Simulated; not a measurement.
# (GaN)2(MgO)2 [0001] superlattice, started as wurtzite: phonons and vibrational spectra

How does (GaN)2(MgO)2 [0001] superlattice, started as wurtzite vibrate, and is this structure a minimum?

Program: an electronic-structure code. Level of theory: DFT LDA, scalar-relativistic, plane waves, PAW. Results are calculated unless marked as measured.

The structure was built from a prototype and need not be the compound's stable phase.

## (1) The structure

The structure is trigonal, space group P3m1 (No. 156). Conventional cell: a = 3.235 Å, b = 3.235 Å, c = 10.290 Å, α = 90.00°, β = 90.00°, γ = 120.00°. Ga has 1 N at 1.93 Å and 3 O at 1.98 Å nearest. Ga has 4 N at 1.93 to 1.98 Å nearest. Mg has 1 O at 1.93 Å and 3 N at 1.98 Å nearest. Nearest to Mg lie 4 O at 1.93 to 1.98 Å. Nearest to N lie 4 Ga at 1.93 to 1.98 Å. N has 1 Ga at 1.93 Å and 3 Mg at 1.98 Å nearest. Farther neighbours and most contacts between anions are not listed.

## (2) Coarse relaxation

A rough relaxation comes first, because large forces or stress need no tight tolerances yet.

Contents of input.yaml:

```yaml
crystal:
  lattice:
    - [3.235, 0.0, 0.0]
    - [-1.6175, 2.80159, 0.0]
    - [0.0, 0.0, 10.29]
  atoms:
    - { symbol: Ga, position: [0.333333, 0.666667, 0.0] }
    - { symbol: Ga, position: [0.666667, 0.333333, 0.25] }
    - { symbol: Mg, position: [0.333333, 0.666667, 0.5] }
    - { symbol: Mg, position: [0.666667, 0.333333, 0.75] }
    - { symbol: "N", position: [0.333333, 0.666667, 0.1875] }
    - { symbol: "N", position: [0.666667, 0.333333, 0.4375] }
    - { symbol: O, position: [0.333333, 0.666667, 0.6875] }
    - { symbol: O, position: [0.666667, 0.333333, 0.9375] }
kpoints:
  mp_grid: { grid: [9, 9, 2] }
hamiltonian:
  xc: lda
scf:
  occupations: { method: gaussian, width: 0.1 }
output:
  forces: true
  stress: true
  eigenvalues: true
relax:
  adjacent_minimum: "off"
  f_tol: 0.05
  max_steps: 80
  cell: { stress_tol: 0.5 }
```

The run is started by

```
$ dft run input.yaml --threads 4 --pin off --max-ram 14336MiB --backend cpu --events-out ev --progress --plain --runs-dir out
```

Numbers of over 12 decimals in the logs are rounded to 6 here.

The log of the run:

```text
[...]
atoms:
    - { symbol: Ga, position: [0.333333, 0.666667, -0.032183] }
    - { symbol: Ga, position: [0.666667, 0.333333, 0.250966] }
    - { symbol: Mg, position: [0.333333, 0.666667, 0.481901] }
    - { symbol: Mg, position: [0.666667, 0.333333, 0.708001] }
    - { symbol: N, position: [0.333333, 0.666667, 0.188638] }
    - { symbol: N, position: [0.666667, 0.333333, 0.468953] }
    - { symbol: O, position: [0.333333, 0.666667, 0.738315] }
    - { symbol: O, position: [0.666667, 0.333333, 0.945408] }
[key lines of the parts left out:]
SCF converged after 5 iterations
Free energy (F): -13081.555600 eV
Fermi energy:    9.357252 eV
P = ⅓ Tr σ = -0.0142 GPa (-0.142 kbar)
```

Run time: 40 s. Hardware: 4 threads of Arm Neoverse V2, shared host; peak memory 0.44 GiB.

The steps of the relaxation:

```tsv
step	energy less that of the first step (eV)	largest force component (eV/Å)	pressure (GPa)	volume (Å³)
1	0.0000	2.3370	0.19	93.26
2	-0.2929	1.4425	-0.57	93.35
3	-0.4525	1.0923	1.72	92.54
4	-0.5064	0.5000	-0.18	92.81
5	-0.5262	0.0779	-0.24	92.50
6	-0.5421	0.1317	-0.25	91.99
7	-0.6359	0.7730	-0.35	89.93
8	-0.7206	1.5671	1.00	87.47
9	-0.8259	1.3661	2.54	86.24
10	-0.7160	0.9322	-1.74	89.12
11	-0.9234	0.2820	1.62	86.43
12	-0.9336	0.0949	-0.39	87.46
13	-0.9356	0.0175	0.08	87.20
14*	-0.9516	0.0172	0.26	87.20
15	-0.9524	0.0287	-0.03	87.34
16*	-0.9533	0.0289	-0.01	87.34
```

Relaxation steps marked * repeat the geometry before them on a plane-wave basis chosen anew for their cell, so energy and pressure can jump there. Relaxation step 10 was tried and not accepted.

Forces are held to the 6 operations that the run works with; a distortion that breaks them can't arise in this run.

```tsv
cell as run	before	after	change
a (Å)	3.235	3.399	+5.1 %
b (Å)	3.235	3.399	+5.1 %
c (Å)	10.290	8.727	-15.2 %
volume (Å³/atom)	11.66	10.92	-6.4 %
```

The atoms that moved most (Å, as changes of fractional coordinates times the final cell):

```tsv
atom	dx	dy	dz	length
O7	0.000	0.000	0.443	0.443
Mg4	0.000	0.000	-0.367	0.367
Ga1	0.000	0.000	-0.281	0.281
N6	0.000	0.000	0.274	0.274
Mg3	0.000	0.000	-0.158	0.158
O8	0.000	0.000	0.069	0.069
N5	0.000	0.000	0.010	0.010
Ga2	0.000	0.000	0.008	0.008
```

A gap read on the k-mesh alone can miss the band edges.

Numbers from this step:

| Item | Value |
| --- | --- |
| pressure | -0.01416 GPa |
| gap on the k-mesh | 1.238 eV |
| volume per atom | 10.92 Å³ |
| direct gap on mesh | 1.243 eV |

In this step the volume went from 11.66 to 10.92 Å³/atom.

## (3) Relaxation

The cell and atoms are relaxed, since residual forces and stress would shift the frequencies.

Contents of input.yaml:

```yaml
crystal:
  lattice:
    - [3.399412847, 0.0, 0.0]
    - [-1.6997064235, 2.9439778835, 0.0]
    - [0.0, 0.0, 8.7269627923]
  atoms:
    - { symbol: Ga, position: [0.3333333333, 0.6666666667, -0.0321828183] }
    - { symbol: Ga, position: [0.6666666667, 0.3333333333, 0.2509664149] }
    - { symbol: Mg, position: [0.3333333333, 0.6666666667, 0.4819013076] }
    - { symbol: Mg, position: [0.6666666667, 0.3333333333, 0.7080009491] }
    - { symbol: "N", position: [0.3333333333, 0.6666666667, 0.1886382528] }
    - { symbol: "N", position: [0.6666666667, 0.3333333333, 0.4689528329] }
    - { symbol: O, position: [0.3333333333, 0.6666666667, 0.7383149767] }
    - { symbol: O, position: [0.6666666667, 0.3333333333, 0.9454080843] }
kpoints:
  mp_grid: { grid: [9, 9, 4] }
hamiltonian:
  xc: lda
scf:
  occupations: { method: gaussian, width: 0.02 }
output:
  forces: true
  stress: true
  eigenvalues: true
  write_density: true
  write_potential: true
  elf: true
  volumetric_format: npy
relax:
  adjacent_minimum: "off"
  f_tol: 0.005
  max_steps: 80
  cell: { stress_tol: 0.05 }
```

The log of the run:

```text
[...]
Crystal: 8 atoms, lattice volume = 87.338 Å³
Basis set: ecut = 420 eV, 1709 PW (Γ)
Bands: 42, of which v1, the nominal top of the filled ones, is band 34 counted from 1 (33 counted from 0)
Symmetry: 6 space group operations
[...]
k-points: 43 of 324 (time reversal used)
[...]
SCF iter   1: F=—  HF=-13081.616161 eV  |F-HF|=—  |Δ(HF+E_count)|=         —  Δρ=1.51e-2  dr2=1.81e-1  ethr=1.77e-3  ⟨swp⟩=6.1  Hψ=7384  notcnv=0
[...]
SCF iter   8: F=-13081.556474 eV  HF=-13081.556474 eV  |F-HF|=1.94e-8  |Δ(HF+E_count)|=   1.47e-7  Δρ=6.00e-6  dr2=4.39e-8  ethr=1.47e-10  ⟨swp⟩=12.0  Hψ=13246  notcnv=0
SCF 1 converged in 8 iterations: F = -13081.556474 eV  dr2 = 4.39e-8
[...]
relax step   1: F+E_penalty+E_count = -13081.55647382 eV  Δ(F+E_penalty+E_count) = +0.000e0 eV  max|allowed force component| = 2.814e-2 eV/Å  Δτ_max = 0.0000 Å  P = -0.010 GPa  Ω = 87.338 Å³  (8 SCF iters, dr2 threshold 1.00e-7 eV, accepted)
Crystal: 8 atoms, lattice volume = 87.340 Å³
[...]
SCF iter   4: F=-13081.556511 eV  HF=-13081.556511 eV  |F-HF|=1.51e-8  |Δ(HF+E_count)|=   4.01e-8  Δρ=4.75e-6  dr2=2.42e-8  ethr=7.28e-11  ⟨swp⟩=8.0  Hψ=11290  notcnv=0
SCF 2 converged in 4 iterations: F = -13081.556511 eV  dr2 = 2.42e-8
relax step   2: F+E_penalty+E_count = -13081.55651056 eV  Δ(F+E_penalty+E_count) = -3.674e-5 eV  max|allowed force component| = 1.276e-2 eV/Å  Δτ_max = 0.0009 Å  P = -0.007 GPa  Ω = 87.340 Å³  energy of the carried Pulay correction = -1.022e-5 eV  (4 SCF iters, dr2 threshold 4.95e-8 eV, accepted)
Crystal: 8 atoms, lattice volume = 87.336 Å³
[...]
SCF iter   5: F=-13081.556544 eV  HF=-13081.556544 eV  |F-HF|=3.98e-9  |Δ(HF+E_count)|=   5.94e-9  Δρ=2.36e-6  dr2=4.25e-9  ethr=1.50e-11  ⟨swp⟩=7.0  Hψ=10300  notcnv=0
SCF 3 converged in 5 iterations: F = -13081.556544 eV  dr2 = 4.25e-9
relax step   3: F+E_penalty+E_count = -13081.55654397 eV  Δ(F+E_penalty+E_count) = -3.342e-5 eV  max|allowed force component| = 4.677e-3 eV/Å  Δτ_max = 0.0008 Å  P = +0.010 GPa  Ω = 87.336 Å³  energy of the carried Pulay correction = +7.569e-6 eV  (5 SCF iters, dr2 threshold 1.02e-8 eV, accepted)
[...]
SCF iter   4: F=-13081.556514 eV  HF=-13081.556514 eV  |F-HF|=6.73e-11  |Δ(HF+E_count)|=  8.55e-11  Δρ=2.79e-7  dr2=7.98e-11  ethr=1.00e-12  ⟨swp⟩=4.1  Hψ=9547  notcnv=0
SCF 4 converged in 4 iterations: F = -13081.556514 eV  dr2 = 7.98e-11
relax step   4: F+E_penalty+E_count = -13081.55651437 eV  Δ(F+E_penalty+E_count) = +2.960e-5 eV  max|allowed force component| = 4.665e-3 eV/Å  Δτ_max = 0.0000 Å  P = +0.010 GPa  Ω = 87.336 Å³  stress off target by 1.13e-2 GPa  SCF on the basis re-selected at this cell (its energy is not comparable with the rows above)  (4 SCF iters)
basis re-selected at this cell: Δ(F+E_penalty+E_count) = +2.960e-5 eV, ΔP = -0.000 GPa vs the last step (what re-selecting the basis moved, of the pressure what is left beyond the Pulay correction that the steps carried, after the strain that the cell walked since its last selection, with what the two solves' SCF thresholds leave and, on support functions, any second-order correction that the steps lacked; it is no m [...]
SCF converged after 4 iterations
Free energy (F): -13081.556514 eV
[...]
Internal energy: -13081.556514 eV  (E = F + TS)
E sigma→0 (E₀):  -13081.556514 eV
Fermi energy:    9.349914 eV
[...]
--- Forces (eV/Å), atoms counted from 1 ---
  atom   1  Ga     0.00000000     0.00000000    -0.00111204
  atom   2  Ga     0.00000000    -0.00000000     0.00103518
  atom   3  Mg    -0.00000000    -0.00000000    -0.00093692
  atom   4  Mg     0.00000000    -0.00000000     0.00466469
  atom   5  N      0.00000000     0.00000000    -0.00013564
  atom   6  N      0.00000000     0.00000000    -0.00361115
  atom   7  O      0.00000000    -0.00000000     0.00055311
  atom   8  O      0.00000000     0.00000000    -0.00045667
  max |Σ_I F_I| component: 5.70e-7 eV/Å
--- Stress (GPa, compression-positive) ---
        0.009068       0.000000      -0.000000
       -0.000000       0.009068      -0.000000
       -0.000000      -0.000000       0.011297
  P = ⅓ Tr σ = 0.0098 GPa (0.098 kbar)
--- Band table (eV; the first three rows and the last of 43) ---
  k-point 0: bands = [... 30 lower, 7.4925, 7.8773, 8.7204, 8.7204, 9.9739, 11.7162, 13.9650, 15.1539, ... 4 higher]
  k-point 1: bands = [... 30 lower, 7.4923, 7.4923, 8.7228, 8.7228, 10.4550, 11.6520, 13.5791, 15.4773, ... 4 higher]
  k-point 2: bands = [... 30 lower, 7.4927, 7.4927, 8.7257, 8.7257, 11.0303, 11.4427, 13.2552, 15.7262, ... 4 higher]
  k-point 42: bands = [... 30 lower, 6.6859, 7.0940, 7.1819, 7.5866, 14.5130, 14.5287, 14.8401, 15.3845, ... 4 higher]
--- Relaxed structure (3 steps of the walk, 3 accepted, 1 SCFs on fresh bases) ---
[...]
cell:  # Å, volume = 87.3359 Å³
    - [3.399434, 0, 0]
    - [-1.699717, 2.943996, 0]
    - [0, 0, 8.726678]
  atoms:
    - { symbol: Ga, position: [0.333333, 0.666667, -0.032079] }
    - { symbol: Ga, position: [0.666667, 0.333333, 0.251065] }
    - { symbol: Mg, position: [0.333333, 0.666667, 0.481731] }
    - { symbol: Mg, position: [0.666667, 0.333333, 0.708038] }
    - { symbol: N, position: [0.333333, 0.666667, 0.188586] }
    - { symbol: N, position: [0.666667, 0.333333, 0.468986] }
    - { symbol: O, position: [0.333333, 0.666667, 0.738404] }
    - { symbol: O, position: [0.666667, 0.333333, 0.945269] }
```

Run time: 13 s. Hardware: 4 threads; peak memory 0.46 GiB.

Little changed from the start: no atom moved by 0.005 Å and no cell edge by 0.1 %.

This step gave:

```yaml
pressure: 0.009811 GPa
gap_on_the_k_mesh: 1.248 eV
direct_gap_on_mesh: 1.254 eV
```

ELF in the ac plane at fractional y = 0.333, with atoms of Ga and Mg and N and O within 0.2 Å of it. It is the smooth field of the valence electrons, not physical close to the nuclei.

Values, 24 rows by 14 columns, each cell a mean:
```
0.22 0.16 0.17 0.17 0.18 0.37 0.67 0.79 0.69 0.51 0.59 0.76 0.77 0.54
0.22 0.14 0.14 0.14 0.18 0.38 0.67 0.78 0.68 0.50 0.58 0.75 0.76 0.55
0.15 0.11 0.11 0.11 0.13 0.26 0.52 0.73 0.82 0.82 0.82 0.79 0.65 0.38
0.10 0.13 0.16 0.16 0.12 0.11 0.22 0.41 0.57 0.63 0.61 0.50 0.31 0.15
0.20 0.34 0.41 0.39 0.28 0.14 0.07 0.07 0.10 0.13 0.12 0.08 0.06 0.08
0.38 0.58 0.63 0.61 0.50 0.23 0.07 0.18 0.33 0.38 0.36 0.26 0.10 0.08
0.37 0.62 0.67 0.65 0.52 0.20 0.12 0.33 0.35 0.24 0.29 0.38 0.21 0.07
0.24 0.44 0.50 0.48 0.36 0.13 0.09 0.28 0.38 0.34 0.36 0.35 0.17 0.05
0.12 0.18 0.22 0.21 0.15 0.09 0.06 0.10 0.18 0.23 0.21 0.14 0.07 0.06
0.15 0.09 0.08 0.08 0.12 0.21 0.31 0.36 0.36 0.35 0.35 0.36 0.35 0.27
0.31 0.10 0.05 0.07 0.19 0.48 0.68 0.77 0.79 0.78 0.78 0.78 0.74 0.62
0.40 0.10 0.04 0.06 0.23 0.60 0.80 0.82 0.72 0.55 0.62 0.78 0.83 0.76
0.42 0.10 0.04 0.07 0.24 0.62 0.82 0.79 0.49 0.12 0.27 0.66 0.82 0.78
0.41 0.13 0.05 0.08 0.25 0.59 0.76 0.79 0.68 0.52 0.59 0.75 0.79 0.71
0.29 0.12 0.06 0.08 0.20 0.41 0.56 0.64 0.68 0.68 0.68 0.66 0.61 0.50
0.17 0.11 0.08 0.09 0.14 0.22 0.28 0.31 0.32 0.32 0.32 0.32 0.30 0.26
0.19 0.19 0.19 0.20 0.19 0.19 0.21 0.19 0.11 0.07 0.09 0.15 0.21 0.20
0.27 0.39 0.43 0.42 0.35 0.24 0.21 0.12 0.03 0.14 0.07 0.07 0.17 0.22
0.41 0.55 0.59 0.58 0.50 0.32 0.22 0.14 0.06 0.03 0.04 0.09 0.18 0.24
0.46 0.56 0.59 0.58 0.52 0.37 0.24 0.20 0.18 0.16 0.17 0.19 0.21 0.27
0.34 0.43 0.47 0.46 0.39 0.28 0.19 0.15 0.15 0.15 0.15 0.15 0.16 0.21
0.16 0.24 0.29 0.28 0.21 0.13 0.10 0.10 0.12 0.14 0.13 0.11 0.09 0.10
0.12 0.15 0.17 0.16 0.13 0.12 0.19 0.34 0.48 0.56 0.53 0.42 0.26 0.14
0.16 0.15 0.16 0.16 0.16 0.25 0.50 0.72 0.81 0.83 0.82 0.78 0.63 0.36
```
Columns run along a (3.4 Å), rows up along c (8.7 Å). Atoms in or near the plane, at fractional coordinates: Ga at (0.67, 0.25), Mg at (0.67, 0.71), N at (0.67, 0.47), O at (0.67, 0.95).

Valence density in the ac plane at fractional y = 0.333, with atoms of Ga and Mg and N and O within 0.2 Å of it. It is the smooth field of the valence electrons, not physical close to the nuclei.

Values in e/Å³, 24 rows by 14 columns, each cell a mean:
```
 0  0  0  0  0  0  1  2  5  6  6  3  1  1
 0  0  0  0  0  0  1  2  5  7  6  3  1  1
 0  0  0  0  0  0  0  1  2  3  2  1  1  0
 0  0  0  0  0  0  0  0  1  1  1  0  0  0
 0  0  0  0  0  0  0  0  0  0  0  0  0  0
 0  0  0  0  0  0  0  1  3  6  5  2  0  0
 0  0  0  0  0  0  0  3 13 25 20  8  1  0
 0  0  0  0  0  0  0  2  8 15 12  5  1  0
 0  0  0  0  0  0  0  0  1  2  2  1  0  0
 0  0  0  0  0  0  0  0  0  0  0  0  0  0
 0  0  0  0  0  0  0  1  1  1  1  1  0  0
 0  0  0  0  0  0  1  1  2  3  3  2  1  0
 0  0  0  0  0  0  1  2  3  4  3  3  1  1
 0  0  0  0  0  0  1  1  2  3  3  2  1  0
 0  0  0  0  0  0  0  1  1  1  1  1  1  0
 0  0  0  0  0  0  0  1  1  1  1  1  0  0
 0  0  0  0  0  0  0  1  4  8  6  2  1  0
 0  0  0  0  0  0  1  3 16 37 28  8  2  1
 0  0  0  0  0  0  1  2  8 18 14  5  1  0
 0  0  0  0  0  0  0  1  1  2  2  1  0  0
 0  0  0  0  0  0  0  0  0  0  0  0  0  0
 0  0  0  0  0  0  0  0  0  0  0  0  0  0
 0  0  0  0  0  0  0  0  0  0  0  0  0  0
 0  0  0  0  0  0  0  1  2  2  2  1  1  0
```
Columns run along a (3.4 Å), rows up along c (8.7 Å). Atoms in or near the plane, at fractional coordinates: Ga at (0.67, 0.25), Mg at (0.67, 0.71), N at (0.67, 0.47), O at (0.67, 0.95).

Electrostatic potential energy in the ac plane at fractional y = 0.333, with atoms of Ga and Mg and N and O within 0.2 Å of it. With pseudopotentials it is smooth inside the atoms' cores, unlike the true potential.

Ten even steps from '0' (-49 eV) to '9' (12 eV), each cell a mean:
```
98888899742112589
98888999742012589
99999999975556899
99999999999899999
99999999987778899
99999998752113689
99999998510000368
99999998630001478
99999999875556789
99999999999889999
99999999998778999
99999999863113799
99999999730000489
99999999863124799
99999999998778999
99999999877667889
99999998665555678
99999987556665567
99999997655665568
99999998766666789
99999999988888999
99999999999999999
99999999999999999
98888999986557899
```
Columns run along a (3.4 Å; values clipped at the 3rd and 97th percentile), rows up along c (8.7 Å). Atoms in or near the plane, at fractional coordinates: Ga at (0.67, 0.25), Mg at (0.67, 0.71), N at (0.67, 0.47), O at (0.67, 0.95).

In this step the volume went from 10.92 to 10.92 Å³/atom.

(Part 1 of 4 ends here.)

[Logs are printed without paths, hosts, clocks, repeated set-up lines and the standing remarks that a program may print on its own settings, such as how far it seeks lower states.]

[Hosts, paths, dates, database ids (printed as entryN), source tags and the programs' standing remarks are cut or masked in the printed files.]
